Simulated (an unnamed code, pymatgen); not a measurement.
# An unknown phase: cell and symmetry from its lines

A single-phase powder gives the lines below with X-rays of λ = 0.3542 Å. Its formula is Li2ScBr4. Its calculated density is 2.89 g/cm³.

Calculated pattern (pymatgen): kinematic powder X-ray diffraction, neutral independent atoms without anomalous dispersion, Lorentz-polarisation factor of an unpolarised beam without monochromator, isotropic B of 0.59 Å² (Br), 0.57 Å² (Sc) and 0.69 Å² (Li). Listed are lines of intensity 1 or more between 0° and 12°.

```
2θ (°)   d (Å)      I
 3.424  5.9274    3.5
 4.742  4.2806    3.2
 5.850  3.4703  100.0
 6.562  3.0942   12.3
 6.852  2.9637   22.5
 7.598  2.6730    1.5
 8.159  2.4894    1.2
 8.336  2.4367    1.4
 9.493  2.1403   35.6
 9.695  2.0957   17.0
10.982  1.8508   17.1
11.331  1.7939   32.3
11.716  1.7352    9.8
```

**Task.** Index the lines, give the cell and say what the absences tell of the space group.

The lines index on tetragonal axes, where 1/d² = (h² + k²)/a² + l²/c². Least squares over the listed lines gives 1/a² = 0.028461 and 1/c² = 0.026111 Å⁻².

| 2θ (°) | 1/d² obs | hkl | 1/d² calc |
| --- | --- | --- | --- |
| 3.424 | 0.02846 | 100 | 0.02846 |
| 4.742 | 0.05457 | 101 | 0.05457 |
| 5.850 | 0.08302 | 111 | 0.08303 |
| 6.562 | 0.10444 | 002 | 0.10445 |
| 6.852 | 0.11386 | 200 | 0.11385 |
| 7.598 | 0.13997 | 201 | 0.13996 |
| 8.159 | 0.16136 | 112 | 0.16137 |
| 8.336 | 0.16843 | 211 | 0.16842 |
| 9.493 | 0.21831 | 202 | 0.21829 |
| 9.695 | 0.22768 | 220 | 0.22769 |
| 10.982 | 0.29194 | 113 | 0.29192 |
| 11.331 | 0.31073 | 311 | 0.31073 |
| 11.716 | 0.33213 | 222 | 0.33214 |

Cell: a = 5.928 Å, c = 6.189 Å; volume 217.4 Å³.

In the true structure no condition holds for general hkl: the lattice is primitive. The space group sets no further condition on zones or rows. Absences alone leave P4, P-4, P4/m, P422, P4mm, P-42m, P-4m2 and P4/mmm; intensities must choose among them. The listed lines don't settle it: they also obey conditions that the true group lacks (for one, 00l: l=2n), since the lines that break them are weak, overlapped or out of range. Groups such as P4_2, P4_2/m and P4_222, each with conditions of its own, can't be excluded from this list.

Z = ρV/(1.6605 M) = 2.89 × 217.4/(1.6605 × 378.45) = 1.00, so Z = 1.

The structure behind the pattern is Li2ScBr4 in P-42m (no. 111):

```
site  atom    x    y       z
  4n    Br  3/4  3/4  0.2612
  1a    Sc    0    0       0
  2f    Li  1/2    0     1/2
```

A made-up structure: cell and coordinates come from a PBE relaxation of a made-up starting structure.

Wall times of the underlying runs (Li2ScBr4), all on 4 threads of Intel Xeon 6975P-C (Granite Rapids), shared host:

| program | run | level | atoms | k-mesh | cutoff | wall time |
| --- | --- | --- | --- | --- | --- | --- |
| pymatgen | X-ray powder pattern | – | – | – | – | 0.93 s |
| unnamed code | cell relaxation | PBE | 7 | 5×5×4 | 420 eV | 12 s |

[Logs are printed without paths, hosts, clocks, repeated set-up lines and the standing remarks that a program may print on its own settings, such as how far it seeks lower states.]

[A formula made up here can match a known compound.]
